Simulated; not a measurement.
# How many bands does the GW gap of Ga2O3 (R-3c) need?

How do accuracy and time trade against each other in G0W0 on Ga2O3 (R-3c)?

Main program and level: unnamed code; G0W0 on PBE, plane waves, PAW.

## (1) The starting structure

Symmetry: R-3c, No. 167, trigonal system. The conventional cell has a = 4.997 Å, b = 4.997 Å, c = 13.451 Å, α = 90.00°, β = 90.00°, γ = 120.00°. Nearest to Ga lie 6 O at 1.93 to 2.08 Å. Nearest to O lie 4 Ga at 1.93 to 2.08 Å. Farther neighbours and most contacts between anions are not listed.

The cell and positions are those that the Materials Project relaxed with its own functionals (PBE, PBE+U or r2SCAN), kept fixed. This is not the form that Ga2O3 usually takes at ambient conditions. The default PAW set here is soft_2. Its files were made with PBE.

## (2) 73 empty bands, screening to 48 eV

G0W0 replaces the xc potential by the self-energy, built once from these orbitals. Only a window of levels is corrected, while the sums run over the empty bands that the input names.

input.yaml reads:

```yaml
crystal:
  lattice:
    - [2.4986991939, 1.4426246522, 4.4835497685]
    - [-2.4986991939, 1.4426246522, 4.4835497685]
    - [0.0, -2.8852493044, 4.4835497685]
  atoms:
    - { symbol: Ga, position: [0.85558558, 0.85558558, 0.85558558] }
    - { symbol: Ga, position: [0.64441442, 0.64441442, 0.64441442] }
    - { symbol: Ga, position: [0.14441442, 0.14441442, 0.14441442] }
    - { symbol: Ga, position: [0.35558558, 0.35558558, 0.35558558] }
    - { symbol: O, position: [0.75, 0.44683282, 0.05316718] }
    - { symbol: O, position: [0.44683282, 0.05316718, 0.75] }
    - { symbol: O, position: [0.05316718, 0.75, 0.44683282] }
    - { symbol: O, position: [0.25, 0.55316718, 0.94683282] }
    - { symbol: O, position: [0.94683282, 0.25, 0.55316718] }
    - { symbol: O, position: [0.55316718, 0.94683282, 0.25] }
kpoints:
  mp_grid: { grid: [4, 4, 4] }
hamiltonian:
  xc: pbe
scf:
  occupations: { method: fixed }
gw:
  n_empty_bands: 73
  ecut_chi: 48
  qp_bands: [v3, c3]
  qp_kpoints: band_edges
  screening: { model: contour_deformation }
```

Launch:

```console
> dft run input.yaml --threads 3 --pin off --max-ram 92160MiB --backend cuda --events-out ev --progress --plain --runs-dir out --devices 1 --max-vram 13GiB  # rebuilt from the run's record
```

Numbers of over 12 decimals in the logs are rounded to 6 here.

The program printed:

```text
GPUs: using 1 of 1 available (devices: 1).
Engine: dft, x86_64-unknown-linux-gnu
Pseudopotentials: kind: paw
Pseudopotential: Ga, paw, valence charge 13, recommended cutoff 420 eV (normal), Ga.paw
Pseudopotential: O, paw, valence charge 6, recommended cutoff 420 eV (normal), O.paw
Functional definition: PBE
  parameter kappa = 0.804
  parameter beta = 0.066725
  exchange = pbe_x(kappa = kappa, mu = beta*pi^2/3)
  correlation = pbe_c(beta = beta)
device memory: the entry about to start is reckoned to put 2.3 GiB on a device that reports 46.9 GiB free (of which the cap on the GPU budget leaves the run 13.0 GiB)
GPU FFT provider: cuFFT
GPU libraries: cuBLAS 13.8.2, cuFFT 12.4.0, cuSOLVER 12.3.4
Crystal: 10 atoms, lattice volume = 96.971 Å³
Basis set: ecut = 420 eV, 1899 PW (Γ)
Bands: 54, of which v1, the nominal top of the filled ones, is band 44 counted from 1 (43 counted from 0)
Symmetry: 12 space group operations
Space group: R-3c (ITA 167), of the structure as read, at distance tolerance 4.6e-5 Å
k-points: 13 of 64
Non-local potential: Ga, projectors of the file, l = 0: 2, l = 1: 2, l = 2: 3, l = 3: 1
Non-local potential: O, projectors of the file, l = 0: 2, l = 1: 2, l = 2: 1
PAW form: soft (Blöchl's): semilocal exchange-correlation on the pseudo side does not see the compensation charge
PAW one-centre angular grid: Ga, 590 points (default); XC on 64 Gauss nodes
PAW one-centre angular grid: O, 110 points (default); XC on 64 Gauss nodes
Initial density: superposition of atomic densities (neutral atoms: chi_scale 0, normalization atom), corrected by the library's trained network
Initial wavefunctions: pseudopotential atomic-orbital guess
GPU buffer pool allocated for 46656 grid points (all kernels)
GPU transforms: local potential and band sums: pruned to the plane-wave sphere, on 36×36×36
Functional: x = pbe(κ = 0.804, μ = 0.219515), c = pbe(β = 0.066725)
SCF iter   1: F=—  HF=-18539.724869 eV  |F-HF|=—  |Δ(HF+E_count)|=         —  Δρ=1.02e-3  dr2=2.21e-4  ethr=1.77e-3  ⟨swp⟩=4.9  Hψ=2185  notcnv=0  defer=103
preconditioner: auto → Resta (q_TF=auto, 2.685 Å⁻¹)  ε∞=4.8  [insulator: Δε(μ)=2.824 eV  Ē_g=18.161 eV  n_scr=26 (ndim 8)  ℏωp=35.4 eV  f_vac=0.015  ε∞_Penn≈4.8]
SCF iter   2: F=—  HF=-18539.725142 eV  |F-HF|=—  |Δ(HF+E_count)|=   2.73e-4  Δρ=5.68e-4  dr2=6.67e-5  ethr=2.51e-7  ⟨swp⟩=2.8  Hψ=1611  notcnv=0  defer=104
SCF iter   3: F=—  HF=-18539.725505 eV  |F-HF|=—  |Δ(HF+E_count)|=   3.64e-4  Δρ=2.57e-4  dr2=1.87e-5  ethr=7.58e-8  ⟨swp⟩=2.0  Hψ=1120  notcnv=0  defer=83
SCF iter   4: F=—  HF=-18539.725585 eV  |F-HF|=—  |Δ(HF+E_count)|=   7.97e-5  Δρ=3.61e-5  dr2=1.07e-6  ethr=2.12e-8  ⟨swp⟩=2.0  Hψ=1220  notcnv=0  defer=102
SCF iter   5: F=—  HF=-18539.725587 eV  |F-HF|=—  |Δ(HF+E_count)|=   2.02e-6  Δρ=1.29e-5  dr2=1.77e-7  ethr=1.22e-9  ⟨swp⟩=2.0  Hψ=1200  notcnv=0  defer=102
SCF iter   6: F=-18539.725587 eV  HF=-18539.725587 eV  |F-HF|=1.34e-8  |Δ(HF+E_count)|=   2.74e-7  Δρ=6.10e-6  dr2=2.27e-8  ethr=1.14e-10  ⟨swp⟩=10.2  Hψ=2512  notcnv=0
SCF 1 converged in 6 iterations: F = -18539.725587 eV  dr2 = 2.27e-8
  greatest PAW one-centre occupation: 0.998 electrons in one spin orbital (limit 2), on the Ga atom at site 2 (counted from 0), in its partial waves of l = 2
device memory: the entry about to start is reckoned to put 2.8 GiB on a device that reports 46.9 GiB free (of which the cap on the GPU budget leaves the run 13.0 GiB)
NSCF: frozen V_eff on 13 k-points
the band table was solved once the SCF had ended and its energy, with any forces and stress, was formed, with the checks that follow a solve (2688 applications of the Hamiltonian). They found nothing against the state; the energy, forces and stress were not computed again (output.eigenvalues in the input reference)
device memory: the entry about to start is reckoned to put 3.8 GiB on a device that reports 46.9 GiB free (of which the cap on the GPU budget leaves the run 13.0 GiB)
NSCF: frozen V_eff on 13 k-points
G₀W₀ screening: q 1/13
[... further progress lines ...]
device memory: the entry about to start is reckoned to put 0.7 GiB on a device that reports 53.6 GiB free (of which the cap on the GPU budget leaves the run 13.0 GiB)
NSCF: frozen V_eff on 1 k-points
device memory: the entry about to start is reckoned to put 0.7 GiB on a device that reports 53.6 GiB free (of which the cap on the GPU budget leaves the run 13.0 GiB)
NSCF: frozen V_eff on 1 k-points
device memory: the entry about to start is reckoned to put 0.7 GiB on a device that reports 53.6 GiB free (of which the cap on the GPU budget leaves the run 13.0 GiB)
NSCF: frozen V_eff on 1 k-points
SCF converged after 6 iterations
Free energy (F): -18539.725587 eV
Harris-Foulkes:  -18539.725587 eV  (|F-HF|=1.34e-8)
Internal energy: -18539.725587 eV  (E = F + TS)
E sigma→0 (E₀):  -18539.725587 eV
Fermi energy:    9.108500 eV
--- Per-component energies (eV) ---
  E_band       = 7.470285
  E_kinetic    = 1524.242107
  E_local      = -8530.725543  (includes V_loc(G=0)·N_el)
  E_nonlocal   = 2024.137052
  E_hartree    = 3856.543503
  E_xc         = -713.426809
  E_vxc        = -791.904737  (∫ρ·V_xc dr)
  E_paw        = -8946.901422  (= ΣΔE_a)
  E_vpaw       = -1931.386655  (= ΣTr[D̂ρ^β])
  E_aug_tail   = 0.014649  (compensation charges beyond the density's cutoff)
  E_ewald      = -7753.609124
  E_smearing   = -0.000000  (= −TS)
  E_closure    = -0.000000  (closes the sum)
  Σ components = -18539.725587   (vs F -18539.725587, Δ=0.00e0)
--- Band table (eV; the first three rows and the last of 13) ---
  k-point 0: bands = [... 40 lower, 8.8345, 8.8345, 8.8974, 8.8974, 11.9367, 15.8182, 15.9706, 18.0316, ... 6 higher]
  k-point 1: bands = [... 40 lower, 8.5390, 8.5970, 8.9579, 9.1085, 13.5114, 15.6469, 16.4592, 17.3125, ... 6 higher]
  k-point 2: bands = [... 40 lower, 8.1715, 8.1715, 8.9972, 8.9972, 15.5381, 15.5381, 15.8705, 15.8705, ... 6 higher]
  k-point 12: bands = [... 40 lower, 8.8499, 8.8499, 8.8499, 8.8499, 14.9936, 14.9936, 17.0054, 17.0054, ... 6 higher]
--- G₀W₀: contour deformation, 5 samples at zero and on the imaginary axis and 2 off it, 64 q-points, 73 empty bands' worth ---
  eigenvalues of the whole cell's RPA ε∞ on this k-mesh (on a slab, of 1 + 4πα/V) = 4.1838, 4.3005, 4.3005; static W/v taken at q = 0 is 0.234567
  bands read: the sum over 117 bands ends inside a degenerate multiplet in 4 slots, whose members it reads at an even weight; the widest, k=12: bands 117 to 120 (counted from 1) at 1/4 each
  gw.qp_kpoints: band_edges: 13 of 13 stored k-points solved, in 1 pass; an edge of the gap read off the rows below is read off those points alone
    ik  band        ε_KS         Σx   Σc(E_QP)       V_xc       Z   E_QP_lin       E_QP  E_QP is
     0    42      8.8345   -28.1429     4.9401   -22.6203  0.7815     8.2480     8.2520  root
     0    43      8.8974   -27.0408     4.9721   -21.6108  0.7784     8.4371     8.4395  root
     0    44      8.8974   -27.0408     4.9721   -21.6108  0.7784     8.4371     8.4395  root
     0    45     11.9367   -13.4239    -3.3153   -17.9528  0.8386    13.1604    13.1503  root
     0    46     15.8182   -13.0208    -3.7852   -18.8227  0.8195    17.8801    17.8349  root
     0    47     15.9706    -9.8982    -4.0171   -15.4035  0.8310    17.4808    17.4588  root
     1    42      8.5970   -26.6823     4.9093   -21.3077  0.7782     8.1290     8.1317  root
     1    43      8.9579   -27.2555     5.0213   -21.7332  0.7781     8.4539     8.4569  root
     1    44      9.1085   -27.6186     5.0250   -22.0923  0.7790     8.6043     8.6072  root
     1    45     13.5114   -14.5986    -3.1300   -19.1812  0.8256    14.9807    14.9640  root
     1    46     15.6469   -12.7820    -3.7620   -18.4692  0.8223    17.6111    17.5721  root
     1    47     16.4592   -12.0873    -4.0302   -17.9661  0.8175    18.3484    18.3078  root
     2    42      8.1715   -26.2790     5.1553   -20.5239  0.7715     7.5669     7.5718  root
     2    43      8.9972   -27.5985     5.0256   -22.0437  0.7788     8.4646     8.4680  root
     2    44      8.9972   -27.5985     5.0256   -22.0437  0.7788     8.4646     8.4680  root
     2    45     15.5381   -13.3396    -3.7742   -18.9126  0.8197    17.3714    17.3368  root
     2    46     15.5381   -13.3396    -3.7742   -18.9126  0.8197    17.3714    17.3368  root
     2    47     15.8705   -12.6845    -3.8731   -18.3566  0.8193    17.7057    17.6695  root
     3    42      8.6005   -27.4352     5.0278   -21.8071  0.7776     7.9958     8.0003  root
     3    43      8.8661   -27.0360     5.0285   -21.5059  0.7774     8.3615     8.3645  root
     3    44      8.9172   -27.8685     4.9073   -22.4608  0.7815     8.4139     8.4168  root
     3    45     13.8209   -14.7237    -3.1651   -19.3936  0.8234    15.3444    15.3256  root
     3    46     15.7402   -12.6904    -3.7992   -18.4148  0.8224    17.7049    17.6653  root
     3    47     16.5418   -12.2390    -4.0482   -18.1519  0.8157    18.4490    18.4066  root
[...]
11    46     15.8627   -13.4260    -3.8700   -19.1749  0.8172    17.7820    17.7417  root
    11    47     16.4338   -13.3125    -4.0170   -19.2629  0.8127    18.4148    18.3673  root
    12    42      8.8499   -27.6093     4.9679   -22.1203  0.7797     8.3255     8.3288  root
    12    43      8.8499   -27.6093     4.9679   -22.1203  0.7797     8.3255     8.3288  root
    12    44      8.8499   -27.6093     4.9679   -22.1203  0.7797     8.3255     8.3288  root
    12    45     14.9936   -13.6976    -3.6035   -18.9515  0.8200    16.6713    16.6439  root
    12    46     14.9936   -13.6976    -3.6035   -18.9515  0.8200    16.6713    16.6439  root
    12    47     17.0054   -11.5408    -4.2065   -17.6870  0.8195    18.9916    18.9451  root
```

Elapsed: 16 s, on 1 × NVIDIA H100 80GB HBM3 (shared by 6 runs) with 3 threads of AMD EPYC 7R13 (Zen 3), shared host; peak memory 1.1 GiB; 13 s of CPU time.

The column dr2 measures how far the density is from self-consistency, as an energy; F and HF (Harris–Foulkes) agree once it is small.

This step gave:

```yaml
bands_summed: 117
rpa_eps_infinity_on_this_mesh_eigenvalues: 4.184, 4.300, 4.300
plane_waves_in_the_screening_matrix: 65
q_points_in_the_mesh: 64
g0w0_gap_on_the_mesh: 4.543 eV
k_of_the_valence_top: 0, 0, 0.25
k_of_the_conduction_bottom: 0, 0, 0
starting_gap_on_the_mesh: 2.828 eV
z_at_the_valence_top: 0.7790
z_at_the_conduction_bottom: 0.8386
least_direct_g0w0_gap_on_the_computed_points: 4.711 eV
```

The gap on the mesh goes from 2.83 eV to 4.54 eV, a correction of +1.71 eV. Between the two edge states, bare exchange in place of the xc potential would open the gap by 10.06 eV, and correlation takes back 8.34 eV.

## (3) 207 empty bands, screening to 96 eV

Another rung: the empty bands reach about as high as the screening cutoff, so the two stay in balance.

Edit input.yaml of step 2 so:

```diff
@@ -23,4 +23,4 @@
 gw:
-  n_empty_bands: 73
-  ecut_chi: 48
+  n_empty_bands: 207
+  ecut_chi: 96
   qp_bands: [v3, c3]
```

The program printed:

```text
GPUs: using 1 of 1 available (devices: 1).
[...]
GPU FFT provider: cuFFT
GPU libraries: cuBLAS 13.8.2, cuFFT 12.4.0, cuSOLVER 12.3.4
Crystal: 10 atoms, lattice volume = 96.971 Å³
Basis set: ecut = 420 eV, 1899 PW (Γ)
Bands: 54, of which v1, the nominal top of the filled ones, is band 44 counted from 1 (43 counted from 0)
Symmetry: 12 space group operations
[...]
k-points: 13 of 64
[...]
GPU buffer pool allocated for 46656 grid points (all kernels)
[...]
SCF iter   1: F=—  HF=-18539.724869 eV  |F-HF|=—  |Δ(HF+E_count)|=         —  Δρ=1.02e-3  dr2=2.21e-4  ethr=1.77e-3  ⟨swp⟩=4.9  Hψ=2185  notcnv=0  defer=103
[...]
SCF iter   6: F=-18539.725587 eV  HF=-18539.725587 eV  |F-HF|=1.34e-8  |Δ(HF+E_count)|=   2.74e-7  Δρ=6.10e-6  dr2=2.27e-8  ethr=1.14e-10  ⟨swp⟩=10.2  Hψ=2512  notcnv=0
SCF 1 converged in 6 iterations: F = -18539.725587 eV  dr2 = 2.27e-8
[...]
NSCF: frozen V_eff on 13 k-points
[...]
G₀W₀ screening: q 1/13
[... further progress lines ...]
[...]
SCF converged after 6 iterations
Free energy (F): -18539.725587 eV
[...]
Internal energy: -18539.725587 eV  (E = F + TS)
E sigma→0 (E₀):  -18539.725587 eV
Fermi energy:    9.108500 eV
[...]
--- Band table (eV; the first three rows and the last of 13) ---
  k-point 0: bands = [... 40 lower, 8.8345, 8.8345, 8.8974, 8.8974, 11.9367, 15.8182, 15.9706, 18.0316, ... 6 higher]
  k-point 1: bands = [... 40 lower, 8.5390, 8.5970, 8.9579, 9.1085, 13.5114, 15.6469, 16.4592, 17.3125, ... 6 higher]
  k-point 2: bands = [... 40 lower, 8.1715, 8.1715, 8.9972, 8.9972, 15.5381, 15.5381, 15.8705, 15.8705, ... 6 higher]
  k-point 12: bands = [... 40 lower, 8.8499, 8.8499, 8.8499, 8.8499, 14.9936, 14.9936, 17.0054, 17.0054, ... 6 higher]
[...]
0    42      8.8345   -28.1429     4.8086   -22.6203  0.7747     8.1148     8.1206  root
     0    43      8.8974   -27.0408     4.7974   -21.6108  0.7719     8.2603     8.2649  root
     0    44      8.8974   -27.0408     4.7974   -21.6108  0.7719     8.2603     8.2649  root
     0    45     11.9367   -13.4239    -3.5326   -17.9528  0.8326    12.9391    12.9330  root
     0    46     15.8182   -13.0208    -4.2642   -18.8227  0.8140    17.3789    17.3558  root
     0    47     15.9706    -9.8982    -4.3922   -15.4035  0.8273    17.0950    17.0837  root
     1    42      8.5970   -26.6823     4.7227   -21.3077  0.7722     7.9400     7.9450  root
     1    43      8.9579   -27.2555     4.8626   -21.7332  0.7715     8.2931     8.2982  root
[...]
12    44      8.8499   -27.6093     4.8156   -22.1203  0.7730     8.1713     8.1765  root
    12    45     14.9936   -13.6976    -3.9265   -18.9515  0.8140    16.3368    16.3209  root
    12    46     14.9936   -13.6976    -3.9265   -18.9515  0.8140    16.3368    16.3209  root
    12    47     17.0054   -11.5408    -4.6854   -17.6870  0.8151    18.4898    18.4662  root
```

It took 26 s on 1 × NVIDIA H100 80GB HBM3 (shared by 6 runs) with 3 threads; peak memory 1.3 GiB.

This step gave:

```yaml
bands_summed: 251
rpa_eps_infinity_on_this_mesh_eigenvalues: 4.201, 4.334, 4.334
plane_waves_in_the_screening_matrix: 193
q_points_in_the_mesh: 64
g0w0_gap_on_the_mesh: 4.476 eV
k_of_the_valence_top: 0, 0, 0.25
k_of_the_conduction_bottom: 0, 0, 0
starting_gap_on_the_mesh: 2.828 eV
z_at_the_valence_top: 0.7722
z_at_the_conduction_bottom: 0.8326
least_direct_g0w0_gap_on_the_computed_points: 4.668 eV
```

Against the run with 4×4×4 mesh, 73 empty bands, screening to 48 eV, the gap moves by −0.07 eV.

## (4) 445 empty bands, screening to 160 eV

Edit input.yaml of step 3 so:

```diff
@@ -23,4 +23,4 @@
 gw:
-  n_empty_bands: 207
-  ecut_chi: 96
+  n_empty_bands: 445
+  ecut_chi: 160.0
   qp_bands: [v3, c3]
```

The program printed:

```text
GPUs: using 1 of 1 available (devices: 1).
[...]
GPU FFT provider: cuFFT
GPU libraries: cuBLAS 13.8.2, cuFFT 12.4.0, cuSOLVER 12.3.4
Crystal: 10 atoms, lattice volume = 96.971 Å³
Basis set: ecut = 420 eV, 1899 PW (Γ)
Bands: 54, of which v1, the nominal top of the filled ones, is band 44 counted from 1 (43 counted from 0)
Symmetry: 12 space group operations
[...]
k-points: 13 of 64
[...]
1    43      8.9579   -27.2555     4.6164   -21.7332  0.7678     8.0422     8.0520  root
[...]
12    44      8.8499   -27.6093     4.5715   -22.1203  0.7693     7.9225     7.9324  root
    12    45     14.9936   -13.6976    -4.1700   -18.9515  0.8116    16.0877    16.0775  root
    12    46     14.9936   -13.6976    -4.1700   -18.9515  0.8116    16.0877    16.0775  root
    12    47     17.0054   -11.5408    -4.9717   -17.6870  0.8141    18.1942    18.1799  root
[key lines of the parts left out:]
SCF converged after 6 iterations
Free energy (F): -18539.725587 eV
Fermi energy:    9.108500 eV
```

Elapsed: 35 s, on 1 × NVIDIA H100 80GB HBM3 (shared by 6 runs) with 3 threads; peak memory 1.8 GiB.

This step gave:

```yaml
bands_summed: 489
rpa_eps_infinity_on_this_mesh_eigenvalues: 4.174, 4.298, 4.298
plane_waves_in_the_screening_matrix: 453
g0w0_gap_on_the_mesh: 4.551 eV
k_of_the_valence_top: 0, 0, 0.25
k_of_the_conduction_bottom: 0, 0, 0
starting_gap_on_the_mesh: 2.828 eV
least_direct_g0w0_gap_on_the_computed_points: 4.749 eV
```

Against the run with 4×4×4 mesh, 207 empty bands, screening to 96 eV, the gap moves by +0.07 eV.

## (5) Changing the k mesh: 2×2×2 mesh, 207 empty bands, screening to 96 eV

A second mesh at equal bands and cutoff isolates the sampling error. Bands and cutoff differ from the step before, so it is read against an earlier run that matches them.

Edit input.yaml of step 4 so:

```diff
@@ -17,3 +17,3 @@
 kpoints:
-  mp_grid: { grid: [4, 4, 4] }
+  mp_grid: { grid: [2, 2, 2] }
 hamiltonian:
@@ -23,4 +23,4 @@
 gw:
-  n_empty_bands: 445
-  ecut_chi: 160.0
+  n_empty_bands: 207
+  ecut_chi: 96
   qp_bands: [v3, c3]
```

The program printed:

```text
GPUs: using 1 of 1 available (devices: 1).
[...]
concurrent solve slots: 2 of 3 are kept, ahead of what memory takes: no pass of the eigensolver takes more rounds on 2
[...]
GPU FFT provider: cuFFT
GPU libraries: cuBLAS 13.8.2, cuFFT 12.4.0, cuSOLVER 12.3.4
Crystal: 10 atoms, lattice volume = 96.971 Å³
Basis set: ecut = 420 eV, 1899 PW (Γ)
[...]
1    43      9.0112   -27.6972     5.0456   -22.0393  0.7581     8.3924     8.3989  root
[...]
3    44      8.8638   -27.7401     5.0084   -22.1162  0.7587     8.2417     8.2483  root
     3    45     15.0010   -13.5383    -4.1814   -18.9517  0.7964    16.2595    16.2331  root
     3    46     15.0010   -13.5383    -4.1814   -18.9517  0.7964    16.2595    16.2331  root
     3    47     17.0084   -11.4611    -4.8719   -17.6736  0.7988    18.3841    18.3490  root
[key lines of the parts left out:]
SCF converged after 6 iterations
Free energy (F): -18539.615745 eV
Fermi energy:    9.018621 eV
```

The job ended after 14 s (1 × NVIDIA H100 80GB HBM3 (shared by 6 runs) with 3 threads; peak memory 1.1 GiB; 8.6 s of CPU time).

Numbers from this step:

* bands summed: 251
* RPA ε∞ on this mesh (eigenvalues): 5.144, 5.257, 5.257
* plane waves in the screening matrix: 193
* G0W0 gap on the mesh: 4.490 eV
* k of the valence top: 0, -0.5, -0.5
* k of the conduction bottom: 0, 0, 0
* starting gap on the mesh: 2.923 eV
* least direct G0W0 gap on the computed points: 4.565 eV

Against the run with 4×4×4 mesh, 207 empty bands, screening to 96 eV, the gap moves by +0.014 eV, while the start moved by +0.10 eV. A band edge is found at another k point on this mesh.

[end of part 1 of 2]

[Paths, hosts, dates, memory and timing lines, banners, echoed tables and standing remarks are left out of the program output.]

[Logs are printed without paths, hosts, clocks, repeated set-up lines and the standing remarks that a program may print on its own settings, such as how far it seeks lower states.]

[Runs of the session that timed out or met a known fault of the program may be left out.]

[Cells called generated may have been cut or substituted from an entry of the Crystallography Open Database or the Materials Project.]

[Hosts, paths, dates, database ids (printed as entryN), source tags and the programs' standing remarks are cut or masked in the printed files.]
